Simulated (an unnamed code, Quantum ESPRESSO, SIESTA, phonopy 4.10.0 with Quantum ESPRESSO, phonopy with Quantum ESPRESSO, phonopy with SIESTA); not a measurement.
## LiSc3 (Pm-3m): converging finite-displacement phonons

Wanted: convergence of finite-displacement phonons of LiSc3 (Pm-3m).

Method: DFT LDA, plane waves, GBRV ultrasoft pseudopotentials (first level), in Quantum ESPRESSO 7.5.

The structure was built from a prototype and need not be the compound's stable phase.

## Step 1: The structure

The structure is cubic, space group Pm-3m (No. 221). The conventional cell has a = 4.973 Å, b = 4.973 Å, c = 4.973 Å, α = 90.00°, β = 90.00°, γ = 90.00°. Li has 12 Sc at 3.52 Å nearest. Sc has 8 Sc at 3.52 Å and 4 Li at 3.52 Å nearest. Farther neighbours are not listed.

## Step 2: A first look

A cheap run with smearing and empty bands tells whether the crystal has a gap, which sets the smearing width and the k meshes later on.

This step: DFT LDA, scalar-relativistic, plane waves, PAW; PAW set soft_1 (unnamed code).

Contents of input.yaml:

```yaml
crystal:
  lattice:
    - [4.97308, 0.0, 0.0]
    - [0.0, 4.97308, 0.0]
    - [0.0, 0.0, 4.97308]
  atoms:
    - { symbol: Li, position: [0.0, 0.0, 0.0] }
    - { symbol: Sc, position: [0.5, 0.5, 0.0] }
    - { symbol: Sc, position: [0.5, 0.0, 0.5] }
    - { symbol: Sc, position: [0.0, 0.5, 0.5] }
kpoints:
  mp_grid: { grid: [4, 4, 4] }
hamiltonian:
  xc: lda
  pseudopotentials: { kind: paw, paw: { folder: soft_1 }, xc_functional: pbe }
scf:
  occupations: { method: gaussian, width: 0.1 }
output:
  forces: true
  stress: true
  eigenvalues: true
```

The run is started by

```sh
$ dft run input.yaml --threads 4 --pin off --max-ram 9216MiB --backend cpu --events-out ev --progress --plain --runs-dir out
```

Numbers of over 12 decimals in the logs are rounded to 6 here.

The log of the run:

```text
Engine: dft, x86_64-unknown-linux-gnu
Pseudopotentials: kind: paw
Pseudopotential: Li, paw, valence charge 3, recommended cutoff 420 eV (normal), soft_1/Li.paw
Pseudopotential: Sc, paw, valence charge 11, recommended cutoff 420 eV (normal), soft_1/Sc.paw
Functional definition: SPW92
  exchange = slater_x
  correlation = pw_c
Crystal: 4 atoms, lattice volume = 122.992 Å³
Basis set: ecut = 420 eV, 2469 PW (Γ)
Bands: 22, of which v1, the nominal top of the filled ones, is band 18 counted from 1 (17 counted from 0)
Symmetry: 48 space group operations
Space group: Pm-3m (ITA 221), of the structure as read, at distance tolerance 5.0e-5 Å
k-points: 10 of 64
Non-local potential: Li, projectors of the file, l = 0: 3, l = 1: 2, l = 2: 1
Non-local potential: Sc, projectors of the file, l = 0: 3, l = 1: 2, l = 2: 3, l = 3: 1
PAW form: soft (Blöchl's): semilocal exchange-correlation on the pseudo side does not see the compensation charge
[...]
E_smearing   = -0.065837  (= −TS)
  E_closure    = -0.000000  (closes the sum)
  Σ components = -6466.404892   (vs F -6466.404892, Δ=0.00e0)
--- Forces (eV/Å), atoms counted from 1 ---
  atom   1  Li    -0.00000000     0.00000000     0.00000000
  atom   2  Sc     0.00000000     0.00000000    -0.00000000
  atom   3  Sc    -0.00000000    -0.00000000     0.00000000
  atom   4  Sc     0.00000000     0.00000000     0.00000000
  max |Σ_I F_I| component: 3.97e-29 eV/Å
--- Stress (GPa, compression-positive) ---
       -9.100679       0.000000       0.000000
        0.000000      -9.100679       0.000000
       -0.000000      -0.000000      -9.100679
  P = ⅓ Tr σ = -9.1007 GPa (-91.007 kbar)
--- Band table (eV; the first three rows and the last of 10) ---
  k-point 0: bands = [... 14 lower, 3.8185, 4.4627, 4.4627, 4.8083, 4.8083, 4.8083, 6.2416, 6.2416]
  k-point 1: bands = [... 14 lower, 3.5880, 4.1815, 4.7961, 4.8689, 4.8689, 4.9180, 5.7595, 5.7595]
  k-point 2: bands = [... 14 lower, 2.4459, 4.3776, 4.9434, 4.9434, 5.0552, 5.3176, 5.5165, 5.5165]
  k-point 9: bands = [... 14 lower, 3.7520, 3.7520, 3.8630, 4.9039, 4.9780, 4.9780, 4.9780, 5.8416]
[key lines of the parts left out:]
SCF converged after 8 iterations
Free energy (F): -6466.404892 eV
Fermi energy:    4.907470 eV
```

Elapsed: 0.94 s, on 4 threads of Intel Xeon at 2.70GHz, shared host; peak memory 0.4 GiB; 2.5 s of CPU time.

Worked out from the results:

```yaml
pressure: -9.101 GPa
volume_per_atom: 30.75 Å³
gap_on_the_k_mesh: 0 eV
```

No gap opens on this mesh, so smearing is kept; the start stands at -9.1 GPa.

## Step 3: The level's own cell, Quantum ESPRESSO LDA

A level has its own equilibrium cell, which is sought here; levels that aren't relaxed below take the first one's cell. Plane waves with GBRV ultrasoft potentials: the basis doesn't move with the atoms and converges with the cutoff.

This step: DFT LDA, plane waves, GBRV ultrasoft pseudopotentials (Quantum ESPRESSO 7.5).

Contents of relax.py:

```python
import os
import numpy as np
from ase.io import read, write
from ase.calculators.espresso import Espresso, EspressoProfile
from ase.constraints import FixSymmetry
from ase.optimize import BFGS
from ase.filters import FrechetCellFilter

def calculator(label):
    return Espresso(profile=EspressoProfile(command='mpirun -n 4 pw.x -nk 4', pseudo_dir=os.path.abspath('pseudo')), directory=label,
                    pseudopotentials={'Li': 'Li.upf', 'Sc': 'Sc.upf'}, kpts=(8, 8, 8),
                    input_data=dict(ecutwfc=61.0, ecutrho=366.0, occupations='smearing', smearing='fd', degauss=0.00735, conv_thr=1e-10,
                                    mixing_beta=0.7, electron_maxstep=200, tprnfor=True, tstress=True, disk_io='none'))

atoms = read('POSCAR')
atoms.set_constraint(FixSymmetry(atoms, symprec=1e-3))
atoms.calc = calculator('relax')
opt = BFGS(FrechetCellFilter(atoms), trajectory='relax.traj')
if not opt.run(fmax=0.002, steps=80):
    raise RuntimeError('relaxation not converged')
print('cell', atoms.cell.cellpar().round(4), 'volume per atom', round(atoms.get_volume() / len(atoms), 4))
```

Contents of POSCAR:

```
Li Sc
 1.0000000000000000
     4.9730800000000004    0.0000000000000000    0.0000000000000000
     0.0000000000000000    4.9730800000000004    0.0000000000000000
     0.0000000000000000    0.0000000000000000    4.9730800000000004
 Li  Sc 
   1   3
Direct
  0.0000000000000000  0.0000000000000000  0.0000000000000000
  0.5000000000000000  0.5000000000000000  0.0000000000000000
  0.5000000000000000  0.0000000000000000  0.5000000000000000
  0.0000000000000000  0.5000000000000000  0.5000000000000000
```

The run is started by

```sh
$ python relax.py
```

The log of the run:

```text
[clock times left out]
Step          Energy          fmax
BFGS:    0    -4041.730505        1.723983
BFGS:    1    -4041.855083        1.660116
BFGS:    2    -4042.673449        1.049329
BFGS:    3    -4043.076411        0.276294
BFGS:    4    -4043.101242        0.039445
BFGS:    5    -4043.101831        0.001175
cell [ 4.4028  4.4028  4.4028 90.     90.     90.    ] volume per atom 21.3369
```

Relaxation path:

| step | energy less that of the first step (eV) | volume (Å³) |
| --- | --- | --- |
| 1 | 0.0000 | 122.99 |
| 2 | -0.1246 | 120.74 |
| 3 | -0.9429 | 103.92 |
| 4 | -1.3459 | 89.45 |
| 5 | -1.3707 | 84.78 |
| 6 | -1.3713 | 85.35 |

```
conventional cell, symmetrised  before  after   change
                         a (Å)   4.973  4.403  -11.5 %
                         b (Å)   4.973  4.403  -11.5 %
                         c (Å)   4.973  4.403  -11.5 %
              volume (Å³/atom)   30.75  21.34  -30.6 %
```

The relaxed structure:

```xyz
4
Lattice="4.4028 0.0000 0.0000 0.0000 4.4028 0.0000 0.0000 0.0000 4.4028" Properties=species:S:1:pos:R:3 pbc="T T T"
Li    0.0000    0.0000    0.0000
Sc    2.2014    2.2014    0.0000
Sc    2.2014    0.0000    2.2014
Sc    0.0000    2.2014    2.2014
```

Numbers from this step:

| Quantity | Value |
| --- | --- |
| volume per atom | 21.34 Å³ |

The cutoff is raised for this step, since the stress converges more slowly than the forces and a low one would shrink the cell.

## Step 4: Forces on displaced atoms, Quantum ESPRESSO LDA (own cell)

At the zone centre all cells move alike, so single atoms of the unit cell are moved, by 0.02 Å along the few directions that symmetry leaves unlike. A plane-wave run of another program serves as the yardstick of the series.

Contents of forces.py:

```python
import os
import numpy as np
from ase.io import read, write
from ase.calculators.espresso import Espresso, EspressoProfile
from glob import glob

def calculator(label):
    return Espresso(profile=EspressoProfile(command='mpirun -n 4 pw.x -nk 4', pseudo_dir=os.path.abspath('pseudo')), directory=label,
                    pseudopotentials={'Li': 'Li.upf', 'Sc': 'Sc.upf'}, kpts=(8, 8, 8),
                    input_data=dict(ecutwfc=45.0, ecutrho=270.0, occupations='smearing', smearing='fd', degauss=0.00735, conv_thr=1e-10,
                                    mixing_beta=0.7, electron_maxstep=200, tprnfor=True, tstress=False, disk_io='none'))

forces = []
for name in sorted(glob('POSCAR-*')):
    atoms = read(name, format='vasp')
    atoms.calc = calculator(name.replace('POSCAR', 'disp'))
    forces.append(atoms.get_forces())
    print(name, 'energy', round(atoms.get_potential_energy(), 6), 'eV  largest force', round(float(abs(forces[-1]).max()), 5), 'eV/A', flush=True)
np.save('forces.npy', np.array(forces))
```

Contents of POSCAR:

```
Li Sc
 1.0000000000000000
     4.4028150999999980    0.0000000000000000    0.0000000000000000
     0.0000000000000000    4.4028150999999980    0.0000000000000000
     0.0000000000000000    0.0000000000000000    4.4028150999999980
 Li  Sc 
   1   3
Direct
  0.0000000000000000  0.0000000000000000  0.0000000000000000
  0.5000000000000000  0.5000000000000000  0.0000000000000000
  0.5000000000000000  0.0000000000000000  0.5000000000000000
  0.0000000000000000  0.5000000000000000  0.5000000000000000
```

Contents of displace.py:

```python
import phonopy
from phonopy.interface.calculator import read_crystal_structure, write_supercells_with_displacements

cell, info = read_crystal_structure('POSCAR', interface_mode='vasp')
ph = phonopy.Phonopy(cell, supercell_matrix=[1, 1, 1], primitive_matrix='P')
ph.generate_displacements(distance=0.02)
write_supercells_with_displacements('vasp', ph.supercell, ph.supercells_with_displacements)
ph.save('phonopy_disp.yaml')
print(len(ph.supercells_with_displacements), 'displaced supercells of', len(ph.supercell), 'atoms')
```

The run is started by

```sh
$ python displace.py
$ python forces.py
```

The log of the run:

```text
POSCAR-001 energy -4043.095942 eV  largest force 0.05258 eV/A
POSCAR-002 energy -4043.095442 eV  largest force 0.09075 eV/A
```

The largest force components lie between 0.053 and 0.091 eV/Å. The forces are taken at 45 Ry, well under the cutoff of the relaxation, so they carry a larger basis error.

## Step 5: From forces to phonons, Quantum ESPRESSO LDA (own cell)

Forces over shifts give the constants, symmetry fills in the rest, and the drift of the forces is removed so that the acoustic modes vanish at Γ.

Contents of phonons.py:

```python
import numpy as np
import phonopy

ph = phonopy.load('phonopy_disp.yaml', produce_fc=False, is_nac=False)
f = np.load('forces.npy')
ph.forces = f - f.mean(axis=1, keepdims=True)
ph.produce_force_constants()
ph.symmetrize_force_constants()
ph.run_qpoints([[0, 0, 0]])
print('THz', np.round(ph.qpoints.frequencies[0], 3))
ph.set_irreps([0, 0, 0], degeneracy_tolerance=0.05)
ph.show_irreps()
```

The run is started by

```sh
$ python phonons.py
```

The log of the run:

```text
THz [-0.     0.     0.     4.018  4.018  4.018  7.126  7.126  7.126  9.875
  9.875  9.875]

-------------------------------
  Irreducible representations
-------------------------------
q-point: [0. 0. 0.]
Point group: m-3m
Point group at q-point: m-3m

Original rotation matrices:

     1         2         3         4         5         6
 --------  --------  --------  --------  --------  --------
  1  0  0  -1  0  0   0 -1  0   0  1  0  -1  0  0   1  0  0
  0  1  0   0 -1  0   1  0  0  -1  0  0   0 -1  0   0  1  0
  0  0  1   0  0 -1   0  0  1   0  0 -1   0  0  1   0  0 -1

     7         8         9        10        11        12
 --------  --------  --------  --------  --------  --------
  0  1  0   0 -1  0   1  0  0  -1  0  0   0 -1  0   0  1  0
 -1  0  0   1  0  0   0 -1  0   0  1  0  -1  0  0   1  0  0
  0  0  1   0  0 -1   0  0 -1   0  0  1   0  0 -1   0  0  1

    13        14        15        16        17        18
 --------  --------  --------  --------  --------  --------
 -1  0  0   1  0  0   0  1  0   0 -1  0   0  0  1   0  0 -1
  0  1  0   0 -1  0   1  0  0  -1  0  0   1  0  0  -1  0  0
  0  0 -1   0  0  1   0  0 -1   0  0  1   0  1  0   0 -1  0

    19        20        21        22        23        24
 --------  --------  --------  --------  --------  --------
  0  0  1   0  0 -1   0  0  1   0  0 -1   0  0  1   0  0 -1
  0 -1  0   0  1  0  -1  0  0   1  0  0   0  1  0   0 -1  0
  1  0  0  -1  0  0   0 -1  0   0  1  0  -1  0  0   1  0  0

    25        26        27        28        29        30
 --------  --------  --------  --------  --------  --------
  0  0 -1   0  0  1   0  0 -1   0  0  1   0  0 -1   0  0  1
  1  0  0  -1  0  0   0 -1  0   0  1  0  -1  0  0   1  0  0
  0 -1  0   0  1  0  -1  0  0   1  0  0   0  1  0   0 -1  0

    31        32        33        34        35        36
 --------  --------  --------  --------  --------  --------
  0  0 -1   0  0  1   0  1  0   0 -1  0   1  0  0  -1  0  0
[...]
37        38        39        40        41        42
 --------  --------  --------  --------  --------  --------
[...]
43        44        45        46        47        48
 --------  --------  --------  --------  --------  --------
[...]
Transformation matrix:

 1.000  0.000  0.000
 0.000  1.000  0.000
 0.000  0.000  1.000

Rotation matrices after transformation matrix:

     E         i        C4        S4       C4^2       sgh
 --------  --------  --------  --------  --------  --------
[...]
C4        S4       C4^2       sgh       C2        sgd
 --------  --------  --------  --------  --------  --------
[...]
C4^2       sgh       C2        sgd       C3        S6
 --------  --------  --------  --------  --------  --------
[...]
C2        sgd       C3        S6        C4        S4
 --------  --------  --------  --------  --------  --------
[...]
C3        S6        C2        sgd       C3        S6
 --------  --------  --------  --------  --------  --------
[...]
C4        S4        C3        S6        C4        S4
 --------  --------  --------  --------  --------  --------
[...]
0  1  0   0 -1  0   0  0  1   0  0 -1   0  0  1   0  0 -1
  1  0  0  -1  0  0   1  0  0  -1  0  0   0 -1  0   0  1  0

    C3        S6        C2        sgd       C3        S6
 --------  --------  --------  --------  --------  --------
  0 -1  0   0  1  0  -1  0  0   1  0  0   0 -1  0   0  1  0
  0  0  1   0  0 -1   0  0  1   0  0 -1   0  0 -1   0  0  1
 -1  0  0   1  0  0   0  1  0   0 -1  0   1  0  0  -1  0  0

    C2        sgd       C3        S6        C4        S4
 --------  --------  --------  --------  --------  --------
 -1  0  0   1  0  0   0  1  0   0 -1  0   1  0  0  -1  0  0
  0  0 -1   0  0  1   0  0 -1   0  0  1   0  0 -1   0  0  1
  0 -1  0   0  1  0  -1  0  0   1  0  0   0  1  0   0 -1  0

Character table:

  1 (  -0.000): T1u
    ( 3,   0.0) ( 3, 180.0) ( 1,   0.0) ( 1, 180.0) ( 1, 180.0) ( 1,   0.0)
    ( 1,   0.0) ( 1, 180.0) ( 1, 180.0) ( 1,   0.0) ( 1, 180.0) ( 1,   0.0)
    ( 1, 180.0) ( 1,   0.0) ( 1, 180.0) ( 1,   0.0) ( 0,   0.0) ( 0,   0.0)
    ( 1, 180.0) ( 1,   0.0) ( 0,   0.0) ( 0,   0.0) ( 1,   0.0) ( 1, 180.0)
    ( 0,   0.0) ( 0,   0.0) ( 1, 180.0) ( 1,   0.0) ( 0,   0.0) ( 0,   0.0)
    ( 1,   0.0) ( 1, 180.0) ( 0,   0.0) ( 0,   0.0) ( 1,   0.0) ( 1, 180.0)
    ( 0,   0.0) ( 0,   0.0) ( 1, 180.0) ( 1,   0.0) ( 0,   0.0) ( 0,   0.0)
    ( 1, 180.0) ( 1,   0.0) ( 0,   0.0) ( 0,   0.0) ( 1,   0.0) ( 1, 180.0)

  4 (   4.018): T2u
    ( 3,   0.0) ( 3, 180.0) ( 1, 180.0) ( 1,   0.0) ( 1, 180.0) ( 1,   0.0)
    ( 1, 180.0) ( 1,   0.0) ( 1, 180.0) ( 1,   0.0) ( 1,   0.0) ( 1, 180.0)
    ( 1, 180.0) ( 1,   0.0) ( 1,   0.0) ( 1, 180.0) ( 0,   0.0) ( 0,   0.0)
    ( 1,   0.0) ( 1, 180.0) ( 0,   0.0) ( 0,   0.0) ( 1, 180.0) ( 1,   0.0)
    ( 0,   0.0) ( 0,   0.0) ( 1,   0.0) ( 1, 180.0) ( 0,   0.0) ( 0,   0.0)
    ( 1, 180.0) ( 1,   0.0) ( 0,   0.0) ( 0,   0.0) ( 1, 180.0) ( 1,   0.0)
    ( 0,   0.0) ( 0,   0.0) ( 1,   0.0) ( 1, 180.0) ( 0,   0.0) ( 0,   0.0)
    ( 1,   0.0) ( 1, 180.0) ( 0,   0.0) ( 0,   0.0) ( 1, 180.0) ( 1,   0.0)

  7 (   7.126): T1u
[...]
10 (   9.875): T1u
    ( 3,   0.0) ( 3, 180.0) ( 1,   0.0) ( 1, 180.0) ( 1, 180.0) ( 1,   0.0)
    ( 1,   0.0) ( 1, 180.0) ( 1, 180.0) ( 1,   0.0) ( 1, 180.0) ( 1,   0.0)
    ( 1, 180.0) ( 1,   0.0) ( 1, 180.0) ( 1,   0.0) ( 0,   0.0) ( 0,   0.0)
    ( 1, 180.0) ( 1,   0.0) ( 0,   0.0) ( 0,   0.0) ( 1,   0.0) ( 1, 180.0)
    ( 0,   0.0) ( 0,   0.0) ( 1, 180.0) ( 1,   0.0) ( 0,   0.0) ( 0,   0.0)
    ( 1,   0.0) ( 1, 180.0) ( 0,   0.0) ( 0,   0.0) ( 1,   0.0) ( 1, 180.0)
    ( 0,   0.0) ( 0,   0.0) ( 1, 180.0) ( 1,   0.0) ( 0,   0.0) ( 0,   0.0)
    ( 1, 180.0) ( 1,   0.0) ( 0,   0.0) ( 0,   0.0) ( 1,   0.0) ( 1, 180.0)
```

Numbers from this step:

* highest optical zone-centre mode (no LO-TO term): 329.4 cm⁻¹
* lowest optical zone-centre mode: 134.0 cm⁻¹

No LO-TO term; unit eigenvectors of the mass-weighted matrix. Modes at Γ, with each element's share of the kinetic energy:

```
mode  frequency (cm⁻¹)  symmetry  Li %  Sc %
   1               0.0       T1u     5    95
   2               0.0       T1u     5    95
   3               0.0       T1u     5    95
   4             134.0       T2u     0   100
   5             134.0       T2u     0   100
   6             134.0       T2u     0   100
   7             237.7       T1u     1    99
   8             237.7       T1u     1    99
   9             237.7       T1u     1    99
  10             329.4       T1u    95     5
  11             329.4       T1u    95     5
  12             329.4       T1u    95     5
```

Displacements in mode 6 (134.0 cm⁻¹), the largest set to 1:
```
Li1  0.00  0.00  0.00
Sc2  0.02  0.00  0.00
Sc3 -0.02  0.00  1.00
Sc4  0.00  0.00 -1.00
```

Displacements in mode 8 (237.7 cm⁻¹), the largest set to 1:
```
Li1  0.00  0.01 -0.23
Sc2  0.00  0.02  1.00
Sc3  0.00 -0.04 -0.48
Sc4  0.00  0.02 -0.48
```

The lowest optical mode at Γ lies at 134 cm⁻¹.

## Step 6: Displaced cells, shift 0.02 Å

A small shift can drown in the noise of the forces and a large one picks up anharmonic terms, so the shift is scanned. Strictly confined atomic orbitals (SZP) keep the basis small; forces then carry an error of the basis and a ripple from the real-space grid.

This step: DFT LDA, numerical atomic orbitals (SZP), PseudoDojo norm-conserving pseudopotentials converted to PSML (SIESTA 5.4.2).

Contents of forces.py:

```python
import os
import numpy as np
from ase.io import read, write
from ase.units import Rydberg
from ase.calculators.siesta import Siesta
from ase.calculators.siesta.parameters import Species
from glob import glob

def calculator(label):
    return Siesta(label='siesta', directory=label, command='mpirun -n 4 siesta < PREFIX.fdf > PREFIX.out', xc='PW92', basis_set='SZP',
                  energy_shift=0.002 * Rydberg, mesh_cutoff=800 * Rydberg, spin='non-polarized', pseudo_path=os.path.abspath('pseudo'), symlink_pseudos=True,
                  species=[Species(symbol=e, basis_set='SZP', pseudopotential=e + '.psml') for e in ['Li', 'Sc']],
                  fdf_arguments={'kgrid.MonkhorstPack': ['10 0 0 0.0', '0 10 0 0.0', '0 0 10 0.0'], 'SCF.DM.Tolerance': 1e-6, 'MaxSCFIterations': 200, 'SCF.MustConverge': True,
                                 'ElectronicTemperature': '0.1 eV', 'SCF.Mixer.Weight': 0.2, 'SCF.Mixer.History': 8, 'Diag.ParallelOverK': True, 'PAO.Polarization.NonPerturbative': True,
                                 'Grid.CellSampling': ['0.5 0.5 0.0', '0.5 0.0 0.5', '0.0 0.5 0.5']})

forces = []
for name in sorted(glob('POSCAR-*')):
    atoms = read(name, format='vasp')
    atoms.calc = calculator(name.replace('POSCAR', 'disp'))
    forces.append(atoms.get_forces())
    print(name, 'energy', round(atoms.get_potential_energy(), 6), 'eV  largest force', round(float(abs(forces[-1]).max()), 5), 'eV/A', flush=True)
np.save('forces.npy', np.array(forces))
```

POSCAR is that of step 4.

displace.py is that of step 4.

The run is started by

```sh
$ python displace.py
$ python forces.py
```

The log of the run:

```text
POSCAR-001 energy -4139.830188 eV  largest force 0.05547 eV/A
POSCAR-002 energy -4139.829668 eV  largest force 0.0963 eV/A
```

Hardware: 4 MPI ranks.

The largest force components lie between 0.055 and 0.096 eV/Å.

[end of part 1 of 3]

[Host names and launcher messages were left out of these logs when they were recorded.]

[Logs are printed without paths, hosts, clocks, repeated set-up lines and the standing remarks that a program may print on its own settings, such as how far it seeks lower states.]

[Hosts, paths, dates, database ids (printed as entryN), source tags and the programs' standing remarks are cut or masked in the printed files.]
